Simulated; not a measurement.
## Gap series from Al(100) / 3.5 Å vacuum / Al(100)

The cell holds 24 atoms: 24 Al. Cell: a = 2.862 Å, b = 2.862 Å, c = 62.028 Å, α = 90.0°, β = 90.0°, γ = 90.0°. It derives from Al. Regions: left lead, 12 atoms (12 Al); right lead, 12 atoms (12 Al). Vacuum lies along c.

```
method                                        : plane-wave DFT, PBE, PAW files; density and current solved under bias between two reservoirs (Landauer), atoms on ideal sites
program                                       : unnamed code
settings of one run                           : cutoff 420 eV, 7×7×1 k-mesh, Fermi-Dirac occupations, smearing width 0.1 eV, left face Al(100), right face Al(100), gap 3.5 A, plane to plane
cost                                          : 4 runs, 8.3 min in all on 8 threads of Arm Neoverse V2, shared host (the runs of this entry)
notes                                         : The program’s warnings: xc potential rough in thin density.
I/V at 0.25 V, gap 3.5 Å                      : 0.4376 G0 per cell
I/V at 0.25 V, gap 4.5 Å                      : 0.09956 G0 per cell
I/V at 0.25 V, gap 5.5 Å                      : 0.01697 G0 per cell
I/V at 0.25 V, gap 6.5 Å                      : 0.002312 G0 per cell
decay constant β over all gaps                : 1.75 Å⁻¹
decay constant β between the two widest gaps  : 1.99 Å⁻¹
apparent barrier ħ²β²/8m from the widest gaps : 3.78 eV
```

Between the two widest gaps the current (at 0.25 V) falls by a factor of 7.3 per ångström (β = 2.0 Å⁻¹), an apparent barrier of 3.8 eV. The gaps are counted from plane to plane of nuclei.

### Current across vacuum gaps: Be(0001) / 3.5 Å vacuum / Be(0001) and others

The cell holds 28 atoms: 28 Be. Its edges and angles: a = 2.287 Å, b = 2.287 Å, c = 64.083 Å, α = 90.0°, β = 90.0°, γ = 120.0°. It derives from Be. Regions: left lead, 14 atoms (14 Be); right lead, 14 atoms (14 Be). Vacuum lies along c.

```
method                                        : plane-wave DFT, LDA, PAW files; density and current solved under bias between two reservoirs (Landauer), atoms on ideal sites
program                                       : unnamed code
settings of one run                           : cutoff 420 eV, 10×10×1 k-mesh, Fermi-Dirac occupations, smearing width 0.1 eV, left face Be(0001), right face Be(0001), gap 3.5 A, plane to plane
cost                                          : 4 runs, 3.1 min in all on 8 threads of Arm Neoverse V2, shared host (the runs of this entry)
notes                                         : The program’s warnings: xc potential rough in thin density.
I/V at 0.25 V, gap 3.5 Å                      : 0.02709 G0 per cell
I/V at 0.25 V, gap 4.5 Å                      : 0.001474 G0 per cell
I/V at 0.25 V, gap 5.5 Å                      : 6.94e-5 G0 per cell
I/V at 0.25 V, gap 6.5 Å                      : 3.00e-6 G0 per cell
decay constant β over all gaps                : 3.04 Å⁻¹
decay constant β between the two widest gaps  : 3.14 Å⁻¹
apparent barrier ħ²β²/8m from the widest gaps : 9.40 eV
```

Between the two widest gaps the current (at 0.25 V) falls by a factor of 23 per ångström (β = 3.1 Å⁻¹), an apparent barrier of 9.4 eV. The gaps are counted from plane to plane of nuclei.

[Logs are printed without paths, hosts, clocks, repeated set-up lines and the standing remarks that a program may print on its own settings, such as how far it seeks lower states.]

[Hosts, paths, dates, database ids (printed as entryN), source tags and the programs' standing remarks are cut or masked in the printed files.]
